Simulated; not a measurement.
**Minibands of NaF/NaH superlattices**

Aim: gap, minibands and decay constants of NaF/NaH superlattices of several periods. The crystals are NaF rock salt(001) and NaH rock salt(001), on a common net of side 3.323 Å (+0.0 % and -2.9 % against typed lattice constants near PBE's). Layer spacings come from each crystal relaxed along the normal on that net, and the joins take the mean spacing. The stacks are then relaxed. The first steps treat the bulk crystals alone. r2SCAN has lattice constants of its own, so the true strain differs.

Method: r2SCAN DFT, plane waves, PAW files, in the first sound run; inputs show where later runs differ.

### 1. Starting point

It takes space group Fm-3m (No. 225, cubic). Conventional cell: a = 4.700 Å, b = 4.700 Å, c = 4.700 Å, α = 90.00°, β = 90.00°, γ = 90.00°. Nearest to F lie 6 Na at 2.35 Å. Nearest to Na lie 6 F at 2.35 Å. Farther neighbours and most contacts between anions are not listed.

Structure file:

```cif
data_structure
_symmetry_space_group_name_H-M 'P 1'
_symmetry_Int_Tables_number 1
_cell_length_a 3.3230
_cell_length_b 3.3230
_cell_length_c 4.7004
_cell_angle_alpha 90.000
_cell_angle_beta 90.000
_cell_angle_gamma 90.000
_cell_volume 51.90
loop_
_atom_site_label
_atom_site_type_symbol
_atom_site_fract_x
_atom_site_fract_y
_atom_site_fract_z
_atom_site_occupancy
F1 F 0.00000 0.00000 0.00000 1
Na2 Na 0.50000 0.50000 0.00000 1
F3 F 0.50000 0.50000 0.50000 1
Na4 Na 0.00000 0.00000 0.50000 1
```

### 2. Relaxing along the normal, strain -0.0001, crystal NaF rock salt(001)

The crystal is held to the common net and relaxed along the normal.

Input file input.yaml:

```yaml
crystal:
  lattice:
    - [3.323, 0.0, 0.0]
    - [0.0, 3.323, 0.0]
    - [0.0, 0.0, 4.7003978326]
  atoms:
    - { symbol: F, position: [0.0, 0.0, 0.0] }
    - { symbol: Na, position: [0.5, 0.5, 0.0] }
    - { symbol: F, position: [0.5, 0.5, 0.5] }
    - { symbol: Na, position: [0.0, 0.0, 0.5] }
kpoints:
  mp_grid: { grid: [8, 8, 6] }
scf:
  occupations: { method: fixed }
  max_iter: 120
hamiltonian:
  xc: r2scan
output: {}
relax:
  f_tol: 0.01
  max_steps: 40
  cell: { fix: [a, b, angles] }
```

On the command line:

```
$ dft run input.yaml --threads 4 --pin off --max-ram 10240MiB --backend cpu --events-out ev --progress --plain --runs-dir out
```

Numbers of over 12 decimals in the logs are rounded to 6 here.

What it wrote:

```text
Engine: dft, aarch64-unknown-linux-gnu
Pseudopotentials: kind: paw
Pseudopotential: F, paw, valence charge 7, recommended cutoff 500 eV (meta_gga), F.paw
Pseudopotential: Na, paw, valence charge 9, recommended cutoff 500 eV (meta_gga), Na.paw
Functional definition: r2SCAN
  parameter k0 = 0.174
  parameter k1 = 0.065
  parameter a1 = 4.9479
  exchange = r2scan_x(k0 = k0, k1 = k1, a1 = a1)
  correlation = r2scan_c
Crystal: 4 atoms, lattice volume = 51.903 Å³
Basis set: ecut = 500 eV, 1297 PW (Γ), exchange–correlation on 100×100×144 points (64 copies of the dense FFT grid, shifted against one another)
Bands: 20, of which v1, the nominal top of the filled ones, is band 16 counted from 1 (15 counted from 0)
Symmetry: 32 space group operations
Space group: I4/mmm (ITA 139), of the structure as read, at distance tolerance 3.7e-5 Å
k-points: 60 of 384
Non-local potential: F, projectors of the file, l = 0: 2, l = 1: 2, l = 2: 1
Non-local potential: Na, projectors of the file, l = 0: 3, l = 1: 2, l = 2: 1
PAW form: soft (Blöchl's): semilocal exchange-correlation on the pseudo side does not see the compensation charge
PAW frozen core: F, regenerated for the run's functional (the file was generated under x = pbe(κ = 0.804, μ = 0.219515), c = pbe(β = 0.066725))
PAW frozen core: Na, regenerated for the run's functional (the file was generated under x = pbe(κ = 0.804, μ = 0.219515), c = pbe(β = 0.066725))
PAW one-centre angular grid: F, 302 points (default); XC on 160 Gauss nodes
PAW one-centre angular grid: Na, 302 points (default); XC on 339 of its mesh's 2595 points in the sphere
Initial density: superposition of atomic densities (neutral atoms: chi_scale 0, normalization atom), corrected by the library's trained network
Initial wavefunctions: pseudopotential atomic-orbital guess
Functional: x = r2scan, c = r2scan; τ floored in thin density (d = 2e-4 eV/Å³)
SCF iter   1: F=—  HF=-4602.648617 eV  |F-HF|=—  |Δ(HF+E_count)|=         —  Δρ=9.55e-3  dr2=3.02e-2  dr2_τ=5.15e-2  ethr=1.77e-3  ⟨swp⟩=4.3  Hψ=4859  notcnv=0  defer=107
preconditioner: auto → none  [insulator: Δε(μ)=7.133 eV  Ē_g=24.638 eV  n_scr=14 (ndim 8)  ℏωp=27.3 eV  f_vac=0.130  ε∞_Penn≈2.2]
SCF iter   2: F=—  HF=-4602.709598 eV  |F-HF|=—  |Δ(HF+E_count)|=   6.10e-2  Δρ=3.94e-3  dr2=2.17e-3  dr2_τ=9.98e-4  ethr=9.43e-5  ⟨swp⟩=3.0  Hψ=2930  notcnv=0  defer=117
SCF iter   3: F=—  HF=-4602.709778 eV  |F-HF|=—  |Δ(HF+E_count)|=   1.80e-4  Δρ=1.14e-3  dr2=5.20e-4  dr2_τ=8.82e-5  ethr=6.77e-6  ⟨swp⟩=2.0  Hψ=2163  notcnv=0  defer=117
SCF iter   4: F=—  HF=-4602.709713 eV  |F-HF|=—  |Δ(HF+E_count)|=   6.43e-5  Δρ=5.21e-4  dr2=3.32e-5  dr2_τ=1.04e-5  ethr=1.62e-6  ⟨swp⟩=2.0  Hψ=1636  notcnv=0  defer=110
SCF iter   5: F=—  HF=-4602.709717 eV  |F-HF|=—  |Δ(HF+E_count)|=   3.96e-6  Δρ=3.61e-5  dr2=1.10e-7  dr2_τ=8.25e-8  ethr=1.04e-7  ⟨swp⟩=3.0  Hψ=2134  notcnv=0
SCF iter   6: F=-4602.709718 eV  HF=-4602.709718 eV  |F-HF|=2.50e-9  |Δ(HF+E_count)|=   3.18e-7  Δρ=4.92e-6  dr2=4.70e-9  dr2_τ=9.38e-10  ethr=3.13e-10  ⟨swp⟩=4.0  Hψ=4307  notcnv=0
SCF 1 converged in 6 iterations: F = -4602.709718 eV  dr2 = 4.70e-9
  greatest PAW one-centre occupation: 1.000 electrons in one spin orbital (limit 2), on the Na atom at site 3 (counted from 0), in its partial waves of l = 0
relax step   1: F+E_penalty+E_count = -4602.70971755 eV  Δ(F+E_penalty+E_count) = +0.000e0 eV  max|allowed force component| = 3.525e-29 eV/Å  Δτ_max = 0.0000 Å  P = -3.158 GPa  Ω = 51.903 Å³  fix = [a, b, alpha, beta, gamma]  reactions: a -3.153, b -3.153 GPa  (6 SCF iters, dr2 threshold 1.00e-7 eV, accepted)
Crystal: 4 atoms, lattice volume = 51.430 Å³
Initial density: handed on by an earlier stage of this run
Initial wavefunctions: those handed on with the density
iter 1 solved again at ethr=1.16e-6 eV; its pass at ethr=3.10e-3 eV (dr2=3.71e-4 eV) is discarded
SCF iter   1: F=—  HF=-4602.715417 eV  |F-HF|=—  |Δ(HF+E_count)|=         —  Δρ=9.10e-4  dr2=3.49e-4  dr2_τ=2.24e-3  ethr=1.16e-6  ⟨swp⟩=1.6  Hψ=5575  notcnv=0  defer=52
automatic band count: iteration 1 solves 19 bands in place of 20: the levels show a gap, and the empty bands left out lie too high to hold charge; the band table lists the bands solved (type scf.n_extra_bands for more)
preconditioner: auto → none  [insulator: Δε(μ)=6.955 eV  Ē_g=23.727 eV  n_scr=14 (ndim 8)  ℏωp=27.4 eV  f_vac=0.137  ε∞_Penn≈2.3]
SCF iter   2: F=—  HF=-4602.718146 eV  |F-HF|=—  |Δ(HF+E_count)|=   2.73e-3  Δρ=4.75e-4  dr2=5.47e-5  dr2_τ=1.23e-5  ethr=1.09e-6  ⟨swp⟩=2.0  Hψ=2224  notcnv=0  defer=56
SCF iter   3: F=—  HF=-4602.718145 eV  |F-HF|=—  |Δ(HF+E_count)|=   1.87e-6  Δρ=1.80e-4  dr2=8.54e-6  dr2_τ=1.75e-6  ethr=1.71e-7  ⟨swp⟩=2.9  Hψ=1984  notcnv=0  defer=58
SCF iter   4: F=—  HF=-4602.718145 eV  |F-HF|=—  |Δ(HF+E_count)|=   1.57e-7  Δρ=5.35e-5  dr2=6.78e-7  dr2_τ=9.84e-8  ethr=2.67e-8  ⟨swp⟩=2.0  Hψ=1497  notcnv=0  defer=58
SCF iter   5: F=-4602.718145 eV  HF=-4602.718145 eV  |F-HF|=2.53e-9  |Δ(HF+E_count)|=   8.16e-8  Δρ=6.64e-6  dr2=8.33e-9  dr2_τ=2.90e-9  ethr=1.25e-9  ⟨swp⟩=4.0  Hψ=3517  notcnv=0
SCF 2 converged in 5 iterations: F = -4602.718145 eV  dr2 = 8.33e-9
relax step   2: F+E_penalty+E_count = -4602.71814475 eV  Δ(F+E_penalty+E_count) = -8.427e-3 eV  max|allowed force component| = 7.124e-30 eV/Å  Δτ_max = 0.0000 Å  P = -2.786 GPa  Ω = 51.430 Å³  energy of the carried Pulay correction = +2.238e-4 eV  fix = [a, b, alpha, beta, gamma]  reactions: a -2.993, b -2.993 GPa  (5 SCF iters, dr2 threshold 4.00e-7 eV, accepted)
Crystal: 4 atoms, lattice volume = 50.023 Å³
Basis set: ecut = 500 eV, 1273 PW (Γ), exchange–correlation on 100×100×144 points (64 copies of the dense FFT grid, shifted against one another)
iter 1 solved again at ethr=8.72e-6 eV; its pass at ethr=3.10e-3 eV (dr2=2.79e-3 eV) is discarded
SCF iter   1: F=—  HF=-4602.709882 eV  |F-HF|=—  |Δ(HF+E_count)|=         —  Δρ=2.67e-3  dr2=2.78e-3  dr2_τ=2.09e-2  ethr=8.72e-6  ⟨swp⟩=1.4  Hψ=6199  notcnv=0  defer=55
automatic band count: iteration 1 solves 19 bands in place of 20: the levels show a gap, and the empty bands left out lie too high to hold charge; the band table lists the bands solved (type scf.n_extra_bands for more)
preconditioner: auto → none  [insulator: Δε(μ)=7.100 eV  Ē_g=23.958 eV  n_scr=14 (ndim 8)  ℏωp=27.8 eV  f_vac=0.125  ε∞_Penn≈2.3]
SCF iter   2: F=—  HF=-4602.726922 eV  |F-HF|=—  |Δ(HF+E_count)|=   1.70e-2  Δρ=1.30e-3  dr2=4.20e-4  dr2_τ=1.02e-4  ethr=8.70e-6  ⟨swp⟩=3.0  Hψ=2352  notcnv=0  defer=59
SCF iter   3: F=—  HF=-4602.726932 eV  |F-HF|=—  |Δ(HF+E_count)|=   1.02e-5  Δρ=4.39e-4  dr2=4.57e-5  dr2_τ=8.55e-6  ethr=1.31e-6  ⟨swp⟩=2.6  Hψ=2076  notcnv=0  defer=59
SCF iter   4: F=—  HF=-4602.726939 eV  |F-HF|=—  |Δ(HF+E_count)|=   6.30e-6  Δρ=1.68e-4  dr2=7.38e-6  dr2_τ=8.85e-7  ethr=1.43e-7  ⟨swp⟩=2.0  Hψ=1705  notcnv=0  defer=29
SCF iter   5: F=-4602.726938 eV  HF=-4602.726938 eV  |F-HF|=7.44e-8  |Δ(HF+E_count)|=   4.89e-7  Δρ=1.99e-5  dr2=7.57e-8  dr2_τ=3.69e-8  ethr=1.25e-9  ⟨swp⟩=3.0  Hψ=4807  notcnv=0
SCF 3 converged in 5 iterations: F = -4602.726938 eV  dr2 = 7.57e-8
relax step   3: F+E_penalty+E_count = -4602.72693827 eV  Δ(F+E_penalty+E_count) = -8.794e-3 eV  max|allowed force component| = 1.068e-29 eV/Å  Δτ_max = 0.0000 Å  P = -1.410 GPa  Ω = 50.023 Å³  energy of the carried Pulay correction = +9.105e-4 eV  fix = [a, b, alpha, beta, gamma]  reactions: a -2.476, b -2.476 GPa  (5 SCF iters, dr2 threshold 4.00e-7 eV, accepted)
[...]
relax step   4: F+E_penalty+E_count = -4602.72743077 eV  Δ(F+E_penalty+E_count) = -4.925e-4 eV  max|allowed force component| = 5.251e-29 eV/Å  Δτ_max = 0.0000 Å  P = -1.720 GPa  Ω = 50.304 Å³  energy of the carried Pulay correction = +7.709e-4 eV  fix = [a, b, alpha, beta, gamma]  reactions: a -2.584, b -2.584 GPa  (4 SCF iters, dr2 threshold 4.00e-7 eV, accepted)
Initial wavefunctions: pseudopotential atomic-orbital guess (no wavefunctions were taken with the density)
iter 1 solved again at ethr=9.66e-9 eV; its pass at ethr=3.10e-3 eV (dr2=3.09e-6 eV) is discarded
SCF iter   1: F=—  HF=-4602.726526 eV  |F-HF|=—  |Δ(HF+E_count)|=         —  Δρ=1.39e-4  dr2=1.07e-6  dr2_τ=4.66e-6  ethr=9.66e-9  ⟨swp⟩=3.0  Hψ=8045  notcnv=0  defer=117
preconditioner: auto → none  [insulator: Δε(μ)=7.071 eV  Ē_g=24.483 eV  n_scr=14 (ndim 8)  ℏωp=27.7 eV  f_vac=0.135  ε∞_Penn≈2.3]
SCF iter   2: F=—  HF=-4602.726528 eV  |F-HF|=—  |Δ(HF+E_count)|=   2.43e-6  Δρ=6.87e-5  dr2=2.57e-7  dr2_τ=5.08e-7  ethr=3.35e-9  ⟨swp⟩=2.1  Hψ=1750  notcnv=0  defer=117
SCF iter   3: F=—  HF=-4602.726529 eV  |F-HF|=—  |Δ(HF+E_count)|=   7.56e-7  Δρ=2.92e-6  dr2=1.15e-9  dr2_τ=9.14e-10  ethr=8.03e-10  ⟨swp⟩=2.0  Hψ=2040  notcnv=0  defer=117
SCF iter   4: F=—  HF=-4602.726529 eV  |F-HF|=—  |Δ(HF+E_count)|=   2.08e-9  Δρ=1.46e-6  dr2=4.15e-10  dr2_τ=1.03e-10  ethr=1.00e-12  ⟨swp⟩=5.0  Hψ=4722  notcnv=0
SCF iter   5: F=-4602.726529 eV  HF=-4602.726529 eV  |F-HF|=1.91e-11  |Δ(HF+E_count)|=  9.46e-11  Δρ=4.31e-7  dr2=3.60e-11  dr2_τ=1.44e-11  ethr=1.00e-12  ⟨swp⟩=2.2  Hψ=4460  notcnv=0
SCF 5 converged in 5 iterations: F = -4602.726529 eV  dr2 = 3.60e-11
relax step   5: F+E_penalty+E_count = -4602.72652875 eV  Δ(F+E_penalty+E_count) = +9.020e-4 eV  max|allowed force component| = 2.372e-29 eV/Å  Δτ_max = 0.0000 Å  P = -1.708 GPa  Ω = 50.304 Å³  fix = [a, b, alpha, beta, gamma]  reactions: a -2.576, b -2.576 GPa  stress off target by 2.87e-2 GPa on what of the cell is left free  SCF on the basis re-selected at this cell (its energy is not comparable with the rows above)  (5 SCF iters)
basis re-selected at this cell: Δ(F+E_penalty+E_count) = +9.020e-4 eV, ΔP = +0.012 GPa vs the last step (what re-selecting the basis moved, of the pressure what is left beyond the Pulay correction that the steps carried, after the strain that the cell walked since its last selection, with what the two solves' SCF thresholds leave and, on support functions, any second-order correction that the steps lacked; it is no m [...]
SCF converged after 5 iterations
Free energy (F): -4602.726529 eV
Harris-Foulkes:  -4602.726529 eV  (|F-HF|=1.91e-11)
Internal energy: -4602.726529 eV  (E = F + TS)
E sigma→0 (E₀):  -4602.726529 eV
Fermi energy:    0.306371 eV
--- Per-component energies (eV) ---
  E_band       = -507.647520
  E_kinetic    = 661.118861
  E_local      = -3408.619820  (includes V_loc(G=0)·N_el)
  E_nonlocal   = 377.510460
  E_hartree    = 1212.892038
  E_xc         = -234.519563
  E_vxc        = -346.979799  (∫ρ·V_xc dr)
  E_paw        = -941.265925  (= ΣΔE_a)
  E_vpaw       = -244.043393  (= ΣTr[D̂ρ^β])
  E_aug_tail   = 0.002130  (compensation charges beyond the density's cutoff)
  E_vtau       = 27.580057  (kinetic-family band-sum trace: ∫τ·v_τ [+ j·A + Jᵃ·Aᵃ] dr)
  E_ewald      = -2269.729391
  E_core_change = -0.115318  (= ΣΔE_core)
  E_smearing   = -0.000000  (= −TS)
  E_closure    = 0.000000  (closes the sum)
  Σ components = -4602.726529   (vs F -4602.726529, Δ=0.00e0)
--- Forces (eV/Å), atoms counted from 1 ---
  atom   1  F      0.00000000     0.00000000     0.00000000
  atom   2  Na     0.00000000     0.00000000     0.00000000
  atom   3  F      0.00000000     0.00000000    -0.00000000
  atom   4  Na    -0.00000000    -0.00000000     0.00000000
  max |Σ_I F_I| component: 1.91e-29 eV/Å
--- Stress (GPa, compression-positive) ---
       -2.575692       0.000000      -0.000000
        0.000000      -2.575692      -0.000000
       -0.000000      -0.000000       0.028678
  P = ⅓ Tr σ = -1.7076 GPa (-17.076 kbar)
--- Relaxed structure (4 steps of the walk, 4 accepted, 1 SCFs on fresh bases) ---
  F+E_penalty+E_count = -4602.72652875 eV   max|allowed force component| = 2.372e-29 eV/Å   (the final SCF, on the basis selected at the relaxed cell)
  cell:  # Å, volume = 50.3038 Å³
    - [3.323, 0, 0]
    - [0, 3.323, 0]
    - [0, 0, 4.555545]
  atoms:
    - { symbol: F, position: [0, 0, 0] }
    - { symbol: Na, position: [0.500000, 0.500000, 0] }
    - { symbol: F, position: [0.500000, 0.500000, 0.5] }
    - { symbol: Na, position: [0, 0, 0.5] }
```

The job ended after 6.9 s (4 threads of Arm Neoverse V2, shared host; peak memory 0.47 GiB).

Relaxation path:

```csv
step,energy less that of the first step (eV),largest force component (eV/Å),pressure (GPa),volume (Å³)
1,0.0000,0.0000,-3.16,51.90
2,-0.0084,0.0000,-2.79,51.43
3,-0.0172,0.0000,-1.41,50.02
4,-0.0177,0.0000,-1.72,50.30
5*,-0.0168,0.0000,-1.71,50.30
```

Relaxation steps marked * repeat the geometry before them on a plane-wave basis chosen anew for their cell, so energy and pressure can jump there.

The run keeps the 32 symmetry operations that it works with, so distortions that break them were not tested.

```
     cell as run  before  after  change
           a (Å)   3.323  3.323  +0.0 %
           b (Å)   3.323  3.323  +0.0 %
           c (Å)   4.700  4.556  -3.1 %
volume (Å³/atom)   12.98  12.58  -3.1 %
```

The relaxed structure:

```cif
data_structure
_symmetry_space_group_name_H-M 'P 1'
_symmetry_Int_Tables_number 1
_cell_length_a 3.3230
_cell_length_b 3.3230
_cell_length_c 4.5555
_cell_angle_alpha 90.000
_cell_angle_beta 90.000
_cell_angle_gamma 90.000
_cell_volume 50.30
loop_
_atom_site_label
_atom_site_type_symbol
_atom_site_fract_x
_atom_site_fract_y
_atom_site_fract_z
_atom_site_occupancy
F1 F 0.00000 0.00000 0.00000 1
Na2 Na 0.50000 0.50000 0.00000 1
F3 F 0.50000 0.50000 0.50000 1
Na4 Na 0.00000 0.00000 0.50000 1
```

Numbers from this step:

| Quantity | Value |
| --- | --- |
| free energy | -4602.7265 eV |
| Fermi energy | 0.3064 eV |
| pressure | -1.708 GPa |

The cell shrank by 3.1 % in volume.

### 3. The bulk crystal and its band edges, strain -0.0001, crystal NaF rock salt(001)

The band edges of this cell are searched, off the mesh as well.

Changes to input.yaml since step 2:

```diff
@@ -4,3 +4,3 @@
     - [0.0, 3.323, 0.0]
-    - [0.0, 0.0, 4.7003978326]
+    - [0.0, 0.0, 4.5555448954]
   atoms:
@@ -12,2 +12,3 @@
   mp_grid: { grid: [8, 8, 6] }
+  band_path: { path: [VBM, CBM], npoints: 24 }
 scf:
@@ -17,6 +18,7 @@
   xc: r2scan
-output: {}
-relax:
-  f_tol: 0.01
-  max_steps: 40
-  cell: { fix: [a, b, angles] }
+output:
+  eigenvalues: true
+checkpoint:
+  write: NaF.run
+  compress: false
+  write_wavefunctions: false
```

What it wrote:

```text
[...]
Crystal: 4 atoms, lattice volume = 50.304 Å³
Basis set: ecut = 500 eV, 1273 PW (Γ), exchange–correlation on 100×100×144 points (64 copies of the dense FFT grid, shifted against one another)
Bands: 20, of which v1, the nominal top of the filled ones, is band 16 counted from 1 (15 counted from 0)
Symmetry: 32 space group operations
[...]
k-points: 60 of 384
[...]
SCF iter   1: F=—  HF=-4602.664905 eV  |F-HF|=—  |Δ(HF+E_count)|=         —  Δρ=9.56e-3  dr2=2.88e-2  dr2_τ=5.33e-2  ethr=1.77e-3  ⟨swp⟩=4.4  Hψ=4986  notcnv=0  defer=110
[...]
SCF iter   6: F=-4602.726529 eV  HF=-4602.726529 eV  |F-HF|=1.90e-9  |Δ(HF+E_count)|=   2.82e-7  Δρ=4.42e-6  dr2=3.55e-9  dr2_τ=7.36e-10  ethr=2.91e-10  ⟨swp⟩=2.7  Hψ=4628  notcnv=0
SCF 1 converged in 6 iterations: F = -4602.726529 eV  dr2 = 3.55e-9
[...]
NSCF: frozen V_eff on 40 k-points
[...]
SCF converged after 6 iterations
Free energy (F): -4602.726529 eV
[...]
Internal energy: -4602.726529 eV  (E = F + TS)
E sigma→0 (E₀):  -4602.726529 eV
Fermi energy:    0.306353 eV
[...]
--- Band table (eV; the first three rows and the last of 60) ---
  k-point 0: bands = [... 12 lower, -0.1262, 0.3048, 0.3064, 0.3064, 7.3770, 14.1510, 14.5473, 15.1140]
  k-point 1: bands = [... 12 lower, -0.1001, 0.1435, 0.2741, 0.2741, 7.7121, 13.0178, 14.3527, 16.7750]
  k-point 2: bands = [... 12 lower, -0.0271, -0.0271, 0.1887, 0.1887, 8.6075, 11.3665, 14.9569, 17.3498]
  k-point 59: bands = [... 12 lower, -0.5391, -0.5391, -0.2777, -0.2777, 14.2604, 14.2604, 14.2604, 14.2604]
```

Wall time 3 s (4 threads); peak memory 0.42 GiB.

Numbers from this step:

```
gap on the k-mesh   : 7.071 eV
gap on path         : 7.071 eV, by band count; negative where bands overlap
edge places on path : 0, 0 1/A along the path
```

Levels at VBM (eV): -1.21, -0.43, -0.43, 0.00, 0.00, 0.00, 7.07.

The searched edges give 7.07 eV, as on the mesh.

(Continued in part 2 of 4.)

[Logs are printed without paths, hosts, clocks, repeated set-up lines and the standing remarks that a program may print on its own settings, such as how far it seeks lower states.]

[Hosts, paths, dates, database ids (printed as entryN), source tags and the programs' standing remarks are cut or masked in the printed files.]
